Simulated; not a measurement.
# Calculated records

## Simulated STM of Cr(110)-(2x1)-Ge surface alloy

The cell holds 8 atoms: 7 Cr and 1 Ge. Its edges and angles: a = 4.988 Å, b = 2.494 Å, c = 23.409 Å, α = 90.0°, β = 90.0°, γ = 70.5°. Vacuum lies along c.

| Property | Result |
| --- | --- |
| method | plane-wave DFT, r2SCAN, built-in PAW; Tersoff-Hamann images (and 4 further levels or steps) |
| program | unnamed code |
| settings of one run | cutoff 500 eV, 14×26×1 k-mesh, Fermi-Dirac occupations, smearing width 0.05 eV, surface Cr(110)-(2x1)-Ge surface alloy, biases (-0.05, -0.4, -1.2, 0.05, 0.4, 1.2) V, heights (3, 4.5) Å, PAW set soft 2 |
| cost | 6 runs, 23 min in all on 4 threads of Arm Neoverse V1, shared host (the runs of this entry) |
| notes | This run has no spin polarisation, although Cr can carry a moment. The program’s warnings: xc potential rough in thin density. Windows of 0.1 eV or less hold few states of the mesh, so their images are sensitive to sampling. The in-plane cell was held at the value typed in, not relaxed. The main runs have no spin polarisation; a magnetic state could lie lower and would change these results. Spin-orbit coupling is left out. |
| work function | 4.28 eV |
| filled states, sample bias -0.05 V, setpoint the mean density at 3 Å | corrugation 0.44 Å, highest 1.2 Å off the nearest upper atom (Cr) |
| filled states, sample bias -0.05 V, setpoint the mean density at 4.5 Å | corrugation 0.39 Å, highest over Cr |
| filled states, sample bias -0.4 V, setpoint the mean density at 3 Å | corrugation 0.38 Å, highest 1.2 Å off the nearest upper atom (Cr) |
| filled states, sample bias -0.4 V, setpoint the mean density at 4.5 Å | corrugation 0.32 Å, highest 1.2 Å off the nearest upper atom (Cr) |
| filled states, sample bias -1.2 V, setpoint the mean density at 3 Å | corrugation 0.28 Å, highest 1.2 Å off the nearest upper atom (Cr) |
| filled states, sample bias -1.2 V, setpoint the mean density at 4.5 Å | corrugation 0.25 Å, highest 1.2 Å off the nearest upper atom (Cr) |
| empty states, sample bias +0.05 V, setpoint the mean density at 3 Å | corrugation 0.47 Å, highest over Cr |
| empty states, sample bias +0.05 V, setpoint the mean density at 4.5 Å | corrugation 0.35 Å, highest over Cr |
| empty states, sample bias +0.4 V, setpoint the mean density at 3 Å | corrugation 0.58 Å, highest over Cr |
| empty states, sample bias +0.4 V, setpoint the mean density at 4.5 Å | corrugation 0.45 Å, highest over Cr |
| empty states, sample bias +1.2 V, setpoint the mean density at 3 Å | corrugation 0.42 Å, highest over Cr |
| empty states, sample bias +1.2 V, setpoint the mean density at 4.5 Å | corrugation 0.31 Å, highest over Cr |

The bright spots lie over a site between the upper atoms or, by bias and height, over Cr in the filled states and over Cr in the empty states, with corrugations from 0.25 to 0.58 Å. Between 3 and 5 Å the density falls as exp(−2κz) with κ from 1.11 to 1.23 Å⁻¹, so the current drops by a factor of 9.1 to 12 per ångström.

[Hosts, paths, dates, database ids (printed as entryN), source tags and the programs' standing remarks are cut or masked in the printed files.]
